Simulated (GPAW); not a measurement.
**zigzag Ni chain, bond 2.418 A: cost and accuracy of all numerical settings together**

Two starts of zigzag Ni chain, bond 2.418 A are run at each rung of all numerical settings together. Which rung is enough?

Method: PBE; plane waves with GPAW's PAW setups, scalar-relativistic, in GPAW 26.7.0.

## Step 1: The structure

The cell holds 2 atoms: 2 Ni. Cell: a = 12.000 Å, b = 12.000 Å, c = 2.902 Å, α = 90.0°, β = 90.0°, γ = 90.0°. model lattice. Vacuum lies along a and b. The structure's axis is c.

## Step 2: Rung 1 (280 eV, mesh 1×1×4), start ferro ++

Several settings change at once from rung to rung, from a quick look to a careful run; the headings and inputs name them.

order1.py

```python
import json
import numpy as np
from ase import Atoms
from ase.parallel import paropen, parprint
from gpaw import GPAW

atoms = Atoms(['Ni', 'Ni'],
    cell=[[12.0, 0.0, 0.0],
         [0.0, 12.0, 0.0],
         [0.0, 0.0, 2.9016]],
    scaled_positions=[[0.4194, 0.5, 0.0],
         [0.5806, 0.5, 0.5]],
    pbc=True,
    magmoms=[1.0, 1.0])
atoms.calc = GPAW(mode={'name': 'pw', 'ecut': 280},
    xc='PBE',
    kpts={'size': (1, 1, 4), 'gamma': True},
    occupations={'name': 'fermi-dirac', 'width': 0.2},
    convergence={'density': 1e-05, 'energy': 1e-05},
    maxiter=200,
    symmetry={'tolerance': 1e-4},
    txt='order1.txt')
e = atoms.get_potential_energy(force_consistent=True)
res = {'free_energy': e, 'energy_sigma0': atoms.get_potential_energy(), 'fermi_energy': atoms.calc.get_fermi_level()}
res['moments'] = atoms.get_magnetic_moments().tolist()
res['total'] = atoms.get_magnetic_moment()
parprint('site moments (muB):', np.round(res['moments'], 3))
parprint(f"total moment: {res['total']:.3f} muB")
parprint(f'free energy: {e:.6f} eV')
atoms.calc.write('order1.gpw')
with paropen('results.json', 'w') as f:
    json.dump(res, f)
```

On the command line:

```sh
OMP_NUM_THREADS=1 python3 order1.py > order1.log
```

Numbers of over 12 decimals in the logs are rounded to 6 here.

What it wrote:

```text
site moments (muB): [0.9 0.9]
total moment: 1.813 muB
free energy: -9.723915 eV

--- order1.txt ---
Input parameters:
  mode=PW(ecut=280),
  convergence={'density': 1e-05, 'energy': 1e-05},
  kpts=MonkhorstPack(size=(1, 1, 4), gamma=True),
  maxiter=200,
  occupations=Occupations(name='fermi-dirac', width=0.2),
  symmetry=Symmetry(tolerance=0.0001),
  xc=XC(name='PBE')

Diagonalizing LCAO Hamiltonian
Converting LCAO to pw mode
        .----------------------------.
       /|                            |
      / |                            |
     /  |                            |
    /   .----------------------------.
   /   /             Ni             /
  /   /                            /
 *   /                            /
 |  /            Ni              /
 | /                            /
 |/                            /
 *----------------------------*

Atoms  # Å, Bohr magnetons
|   | symbol |        x |        y |        z |    initial magnetic moments |
|---|--------|----------|----------|----------|-----------------------------|
| 0 |     Ni | 5.032800 | 6.000000 | 0.000000 | ( 0.0000,  0.0000,  1.0000) |
| 1 |     Ni | 6.967200 | 6.000000 | 1.450800 | ( 0.0000,  0.0000,  1.0000) |

Unit cell  # Å
| periodic |         x |         y |        z |   lengths |    angles |
|----------|-----------|-----------|----------|-----------|-----------|
|      yes | 12.000000 |  0.000000 | 0.000000 | 12.000000 | 90.000000 |
|      yes |  0.000000 | 12.000000 | 0.000000 | 12.000000 | 90.000000 |
|      yes |  0.000000 |  0.000000 | 2.901600 |  2.901600 | 90.000000 |

Number of symmetries: 4

BZ-sampling:
  Number of BZ points: 4
  Number of IBZ points: 3

  Monkhorst-Pack size: [1, 1, 4]
  Monkhorst-Pack shift: [0.0, 0.0, 0.125]

Plane wave coefficients: 4488
Cutoff: 280.0 eV

Spin-components: 2 (collinear spins)
Bands:           24
Projectors:      12
Spin-degeneracy: 1
Datatype:        complex128

Parallelization:
  kpt:    1
  domain: 1
  band:   1

Density:
  Valence electrons: 32.0
  Components: 2
  Grid points: [48 48 12]
  Charge: 0.0  # |e|

Potential:
  Grid points: [48 48 12]

[... setups left out ...]
Reference energy: -82735.996895  # eV

eigensolver:
  PPCG
  Converge bands: occupied
  niter=2

density mixing:
  MSR1-Mixer
  Pratt-step length: 0.05
  Maximum mixing coefficient: 0.75
  Old densities: 10
  SVD Regularization: 0.005
  Good broyden scale: 1.0
  Trust region scale: 1.0
  Backstep threshold: 4.0
  History deletion threshold: 6.0
  Fourier metric: weight=20.0, sigma=0.015

occupation numbers:
  Fermi-Dirac:
    width: 0.2000  # eV

poisson solver:
  ecut: 2240.0  # eV

xc functional:
  name: PBE with 2 nearest neighbor stencil

convergence criteria:
- Maximum integral of absolute [dens]ity change: 1e-05 electrons / valence electron
- Maximum [total energy] change in last 3 cyles: 1e-05 eV / valence electron
- Maximum integral of absolute [eigenst]ate change: 4e-08 eV^2 / valence electron
maximum number of iterations: 200

SCF iterations
|iter     |      energy | eigst |  dens |  magmom |
|---------|-------------|-------|-------|---------|
|iter:   1|       0s |  -12.412838 | -0.09 |       |  +2.0017|
|iter:   2|       1s |  -11.219851 | -1.21 | -0.91 |  +1.9702|
|iter:   3|       1s |   -9.372777 | -0.70 | -1.00 |  +1.8111|
|iter:   4|       2s |   -9.387921 | -1.74 | -1.61 |  +1.8178|
|iter:   5|       2s |   -9.356044 | -1.91 | -1.61 |  +1.7458|
|iter:   6|       3s |   -9.361871 | -2.25 | -1.82 |  +1.7771|
|iter:   7|       4s |   -9.352909 | -2.83 | -2.00 |  +1.7655|
|iter:   8|       4s |   -9.354659 | -3.70 | -2.42 |  +1.7798|
|iter:   9|       5s |   -9.357146 | -4.00 | -2.69 |  +1.7998|
|iter:  10|       5s |   -9.355498 | -4.40 | -2.46 |  +1.7886|
|iter:  11|       6s |   -9.357412 | -4.34 | -2.79 |  +1.8074|
|iter:  12|       6s |   -9.357721 | -5.24 | -3.61 |  +1.8114|
|iter:  13|       7s |   -9.357836 | -5.72 | -3.92 |  +1.8128|
|iter:  14|       8s |   -9.357865c| -6.13 | -4.26 |  +1.8128|
|iter:  15|       8s |   -9.357898c| -6.43 | -4.79 |  +1.8128|
|iter:  16|       9s |   -9.357914c| -6.74 | -5.16c|  +1.8128|
|iter:  17|       9s |   -9.357916c| -7.07 | -5.48c|  +1.8128|
|iter:  18|      10s |   -9.357917c| -7.33 | -5.71c|  +1.8128|
|iter:  19|      10s |   -9.357917c| -7.54c| -5.87c|  +1.8128|

Converged in 19 steps
Energy contributions relative to reference atoms: (reference = -82735.996895)

Energy contributions:
  Kinetic:          21.745840
  Coulomb:         -17.268193
  Zero:              0.428859
  External:          0.000000
  Xc:              -13.898424
  Entropy:          -0.731997
  Spinorbit:         0.000000
  ----------------------------
  Free energy:      -9.723915
  Extrapolated:     -9.357917

dipole moment: (0.000006, 0.000006, -5.797405)  # |e|*Ang

Total magnetic moment: (0.000000, 0.000000, 1.812781)

Local magnetic moments
|        x |        y |        z |
|----------|----------|----------|
| 0.000000 | 0.000000 | 0.899806 |  # Ni   0
| 0.000000 | 0.000000 | 0.899806 |  # Ni   1

Fermi level: -3.585
Eigenvalues  # (at kpt = [0.000, 0.000, 0.000])
| band index |      eig [eV] | occ [0-1] |      eig [eV] | occ [0-1] |
|------------|---------------|-----------|---------------|-----------|
|          0 |       -67.218 |     1.000 |       -66.171 |     1.000 |
|        ... |               |           |               |           |
|          9 |        -5.533 |     1.000 |        -4.724 |     0.997 |
|         10 |        -5.158 |     1.000 |        -4.453 |     0.987 |
|         11 |        -4.861 |     0.998 |        -4.035 |     0.904 |
|         12 |        -4.842 |     0.998 |        -3.892 |     0.823 |
|         13 |        -4.739 |     0.997 |        -3.826 |     0.769 |
|         14 |        -4.649 |     0.995 |        -3.809 |     0.753 |
|         15 |        -4.501 |     0.990 |        -3.518 |     0.416 |
|         16 |        -4.228 |     0.961 |        -3.444 |     0.330 |
|         17 |        -3.800 |     0.746 |        -3.193 |     0.123 |
|         18 |        -1.900 |     0.000 |        -1.851 |     0.000 |
|         19 |        -1.081 |     0.000 |        -0.956 |     0.000 |
|         20 |         0.585 |     0.000 |         0.611 |     0.000 |
|         21 |         0.601 |     0.000 |         0.687 |     0.000 |
|         22 |         1.242 |     0.000 |         1.270 |     0.000 |
|         23 |         1.404 |     0.000 |         1.449 |     0.000 |

No gap
No difference between direct/indirect transitions
```

It took 14 s on 1 MPI rank of Intel Xeon Platinum 8488C (Sapphire Rapids), shared host; peak memory 0.21 GiB.

Numbers from this step:

| Quantity | Value |
| --- | --- |
| magnetization | 1.813 μB |
| final state | ferromagnetic |
| largest moment | 0.8998 μB |

After 19 cycles the largest moment stands at 0.900 μB.

## Step 3: Rung 1 (280 eV, mesh 1×1×4), start antiferro +-

The second start gives the energy difference between the two end states, the quantity that is followed up the ladder.

order2.py is the script of step 2 with these lines changed:

```diff
@@ -13,3 +13,3 @@
     pbc=True,
-    magmoms=[1.0, 1.0])
+    magmoms=[1.0, -1.0])
 atoms.calc = GPAW(mode={'name': 'pw', 'ecut': 280},
@@ -21,3 +21,3 @@
     symmetry={'tolerance': 1e-4},
-    txt='order1.txt')
+    txt='order2.txt')
 e = atoms.get_potential_energy(force_consistent=True)
@@ -29,3 +29,3 @@
 parprint(f'free energy: {e:.6f} eV')
-atoms.calc.write('order1.gpw')
+atoms.calc.write('order2.gpw')
 with paropen('results.json', 'w') as f:
```

On the command line:

```sh
OMP_NUM_THREADS=1 python3 order2.py > order2.log
```

What it wrote:

```text
site moments (muB): [ 0.325 -0.325]
total moment: -0.000 muB
free energy: -9.614155 eV

--- order2.txt ---
Input parameters:
  mode=PW(ecut=280),
  convergence={'density': 1e-05, 'energy': 1e-05},
  kpts=MonkhorstPack(size=(1, 1, 4), gamma=True),
  maxiter=200,
  occupations=Occupations(name='fermi-dirac', width=0.2),
  symmetry=Symmetry(tolerance=0.0001),
  xc=XC(name='PBE')

Diagonalizing LCAO Hamiltonian
Converting LCAO to pw mode
        .----------------------------.
       /|                            |
      / |                            |
     /  |                            |
    /   .----------------------------.
   /   /             Ni             /
  /   /                            /
 *   /                            /
 |  /            Ni              /
 | /                            /
 |/                            /
 *----------------------------*

Atoms  # Å, Bohr magnetons
|   | symbol |        x |        y |        z |    initial magnetic moments |
|---|--------|----------|----------|----------|-----------------------------|
| 0 |     Ni | 5.032800 | 6.000000 | 0.000000 | ( 0.0000,  0.0000,  1.0000) |
| 1 |     Ni | 6.967200 | 6.000000 | 1.450800 | ( 0.0000,  0.0000, -1.0000) |

Number of symmetries: 4

BZ-sampling:
  Number of BZ points: 4
  Number of IBZ points: 3

  Monkhorst-Pack size: [1, 1, 4]
  Monkhorst-Pack shift: [0.0, 0.0, 0.125]

Plane wave coefficients: 4488
Cutoff: 280.0 eV

Spin-components: 2 (collinear spins)
Bands:           24
Projectors:      12
Spin-degeneracy: 1
Datatype:        complex128

Parallelization:
  kpt:    1
  domain: 1
  band:   1

Density:
[...]
|iter: 116|      68s |   -9.154154c| -8.43c| -4.59 |  -0.0008|
|iter: 117|      68s |   -9.154153c| -8.37c| -4.68 |  -0.0005|
|iter: 118|      69s |   -9.154154c| -8.68c| -4.99 |  -0.0003|
|iter: 119|      69s |   -9.154154c| -8.65c| -5.07c|  -0.0001|

Converged in 119 steps
Energy contributions relative to reference atoms: (reference = -82735.996895)

Energy contributions:
  Kinetic:          21.636294
  Coulomb:         -17.008828
  Zero:              0.428414
  External:          0.000000
  Xc:              -13.750033
  Entropy:          -0.920002
  Spinorbit:         0.000000
  ----------------------------
  Free energy:      -9.614155
  Extrapolated:     -9.154154

dipole moment: (0.000006, 0.000006, -5.787730)  # |e|*Ang

Total magnetic moment: (0.000000, 0.000000, -0.000106)

Local magnetic moments
|        x |        y |         z |
|----------|----------|-----------|
| 0.000000 | 0.000000 |  0.324526 |  # Ni   0
| 0.000000 | 0.000000 | -0.324630 |  # Ni   1

Fermi level: -3.659
Eigenvalues  # (at kpt = [0.000, 0.000, 0.000])
| band index |      eig [eV] | occ [0-1] |      eig [eV] | occ [0-1] |
|------------|---------------|-----------|---------------|-----------|
|          0 |       -66.661 |     1.000 |       -66.662 |     1.000 |
|        ... |               |           |               |           |
|          8 |        -5.081 |     0.999 |        -5.081 |     0.999 |
|          9 |        -4.998 |     0.999 |        -4.998 |     0.999 |
|         10 |        -4.715 |     0.995 |        -4.715 |     0.995 |
|         11 |        -4.328 |     0.966 |        -4.328 |     0.966 |
[...]
|         20 |         0.613 |     0.000 |         0.613 |     0.000 |
|         21 |         0.665 |     0.000 |         0.665 |     0.000 |
|         22 |         1.258 |     0.000 |         1.258 |     0.000 |
|         23 |         1.433 |     0.000 |         1.433 |     0.000 |

No gap
No difference between direct/indirect transitions
```

The job ended after 73 s (1 MPI rank; peak memory 0.22 GiB).

This step gave:

```yaml
magnetization: 0 μB
final_state: antiferromagnetic
largest_moment: 0.3246 μB
```

This start lies +54.9 meV a seeded atom from the first; its largest moment is 0.325 μB.

## Step 4: Rung 2 (380 eV, mesh 1×1×6), start ferro ++

order1.py is the script of step 2 with these lines changed:

```diff
@@ -14,6 +14,6 @@
     magmoms=[1.0, 1.0])
-atoms.calc = GPAW(mode={'name': 'pw', 'ecut': 280},
+atoms.calc = GPAW(mode={'name': 'pw', 'ecut': 380},
     xc='PBE',
-    kpts={'size': (1, 1, 4), 'gamma': True},
-    occupations={'name': 'fermi-dirac', 'width': 0.2},
+    kpts={'size': (1, 1, 6), 'gamma': True},
+    occupations={'name': 'fermi-dirac', 'width': 0.15},
     convergence={'density': 1e-05, 'energy': 1e-05},
```

On the command line:

```sh
OMP_NUM_THREADS=1 python3 order1.py > order1.log
```

What it wrote:

```text
site moments (muB): [0.984 0.984]
total moment: 2.001 muB
free energy: -9.797503 eV

--- order1.txt ---
Input parameters:
  mode=PW(ecut=380),
  convergence={'density': 1e-05, 'energy': 1e-05},
  kpts=MonkhorstPack(size=(1, 1, 6), gamma=True),
  maxiter=200,
  occupations=Occupations(name='fermi-dirac', width=0.15),
  symmetry=Symmetry(tolerance=0.0001),
  xc=XC(name='PBE')

Diagonalizing LCAO Hamiltonian
[...]
|         11 |        -4.912 |     1.000 |        -4.003 |     0.937 |
|         12 |        -4.900 |     1.000 |        -3.826 |     0.820 |
[...]
|         20 |         0.595 |     0.000 |         0.628 |     0.000 |
|         21 |         0.605 |     0.000 |         0.718 |     0.000 |
|         22 |         1.234 |     0.000 |         1.287 |     0.000 |
|         23 |         1.397 |     0.000 |         1.467 |     0.000 |

No gap
No difference between direct/indirect transitions


[key lines of the parts left out:]
Free energy:      -9.797503
Converged in 22 steps
dipole moment: (0.000006, 0.000006, -5.808624)  # |e|*Ang
Fermi level: -3.598
```

Elapsed: 28 s, on 1 MPI rank; peak memory 0.26 GiB.

Numbers from this step:

```
magnetization  : 2.001 μB
final state    : ferromagnetic
largest moment : 0.984 μB
```

The largest moment moves by +0.08 μB from rung 1, at 2.1 times its CPU time.

## Step 5: Rung 2 (380 eV, mesh 1×1×6), start antiferro +-

order2.py is the script of step 3 with these lines changed:

```diff
@@ -14,6 +14,6 @@
     magmoms=[1.0, -1.0])
-atoms.calc = GPAW(mode={'name': 'pw', 'ecut': 280},
+atoms.calc = GPAW(mode={'name': 'pw', 'ecut': 380},
     xc='PBE',
-    kpts={'size': (1, 1, 4), 'gamma': True},
-    occupations={'name': 'fermi-dirac', 'width': 0.2},
+    kpts={'size': (1, 1, 6), 'gamma': True},
+    occupations={'name': 'fermi-dirac', 'width': 0.15},
     convergence={'density': 1e-05, 'energy': 1e-05},
```

On the command line:

```sh
OMP_NUM_THREADS=1 python3 order2.py > order2.log
```

What it wrote:

```text
site moments (muB): [ 0.527 -0.527]
total moment: 0.000 muB
free energy: -9.616648 eV

--- order2.txt ---
Input parameters:
  mode=PW(ecut=380),
  convergence={'density': 1e-05, 'energy': 1e-05},
  kpts=MonkhorstPack(size=(1, 1, 6), gamma=True),
  maxiter=200,
  occupations=Occupations(name='fermi-dirac', width=0.15),
  symmetry=Symmetry(tolerance=0.0001),
  xc=XC(name='PBE')

Diagonalizing LCAO Hamiltonian
[...]
|         10 |        -4.743 |     0.999 |        -4.743 |     0.999 |
|         11 |        -4.367 |     0.992 |        -4.367 |     0.992 |
[...]
|         20 |         0.624 |     0.000 |         0.624 |     0.000 |
|         21 |         0.689 |     0.000 |         0.689 |     0.000 |
|         22 |         1.263 |     0.000 |         1.263 |     0.000 |
|         23 |         1.441 |     0.000 |         1.441 |     0.000 |

No gap
No difference between direct/indirect transitions


[key lines of the parts left out:]
Free energy:      -9.616648
Converged in 113 steps
dipole moment: (0.000005, 0.000006, -5.795337)  # |e|*Ang
Fermi level: -3.653
```

Wall time 2.1 min (1 MPI rank); peak memory 0.27 GiB.

Numbers from this step:

| Property | Result |
| --- | --- |
| magnetization | 0 μB |
| final state | antiferromagnetic |
| largest moment | 0.5269 μB |

This start lies +90.4 meV a seeded atom from the first, a change of +35.5 meV since rung 1; its largest moment is 0.527 μB.

## Step 6: Rung 3 (500 eV, mesh 1×1×8), start ferro ++

order1.py is the script of step 4 with these lines changed:

```diff
@@ -14,6 +14,6 @@
     magmoms=[1.0, 1.0])
-atoms.calc = GPAW(mode={'name': 'pw', 'ecut': 380},
+atoms.calc = GPAW(mode={'name': 'pw', 'ecut': 500},
     xc='PBE',
-    kpts={'size': (1, 1, 6), 'gamma': True},
-    occupations={'name': 'fermi-dirac', 'width': 0.15},
+    kpts={'size': (1, 1, 8), 'gamma': True},
+    occupations={'name': 'fermi-dirac', 'width': 0.1},
     convergence={'density': 1e-05, 'energy': 1e-05},
```

On the command line:

```sh
OMP_NUM_THREADS=1 python3 order1.py > order1.log
```

What it wrote:

```text
site moments (muB): [1.027 1.027]
total moment: 2.156 muB
free energy: -9.724485 eV

--- order1.txt ---
Input parameters:
  mode=PW(ecut=500),
  convergence={'density': 1e-05, 'energy': 1e-05},
  kpts=MonkhorstPack(size=(1, 1, 8), gamma=True),
  maxiter=200,
  occupations=Occupations(name='fermi-dirac', width=0.1),
  symmetry=Symmetry(tolerance=0.0001),
  xc=XC(name='PBE')

Diagonalizing LCAO Hamiltonian
[...]
|         11 |        -4.994 |     1.000 |        -4.036 |     0.984 |
|         12 |        -4.969 |     1.000 |        -3.909 |     0.945 |
[...]
|         20 |         0.572 |     0.000 |         0.650 |     0.000 |
|         21 |         0.596 |     0.000 |         0.749 |     0.000 |
|         22 |         1.216 |     0.000 |         1.315 |     0.000 |
|         23 |         1.380 |     0.000 |         1.501 |     0.000 |

No gap
No difference between direct/indirect transitions


[key lines of the parts left out:]
Free energy:      -9.724485
Converged in 24 steps
dipole moment: (0.000003, 0.000006, -5.812787)  # |e|*Ang
Fermi level: -3.624
```

It took 54 s on 1 MPI rank; peak memory 0.34 GiB.

This step gave:

* magnetization: 2.156 μB
* final state: ferromagnetic
* largest moment: 1.027 μB

The largest moment moves by +0.04 μB from rung 2, at 2.0 times its CPU time.

(Part 1 of 2 ends here.)

[Logs and program files are shortened in this print: banners, set-up blocks, solver, clock and traceback lines can be left out without a mark of their own.]

[Logs are printed without paths, hosts, clocks, repeated set-up lines and the standing remarks that a program may print on its own settings, such as how far it seeks lower states.]

[Hosts, paths, dates, database ids (printed as entryN), source tags and the programs' standing remarks are cut or masked in the printed files.]

[Where a cell is said to come from a database of computed structures, the database is the Materials Project.]
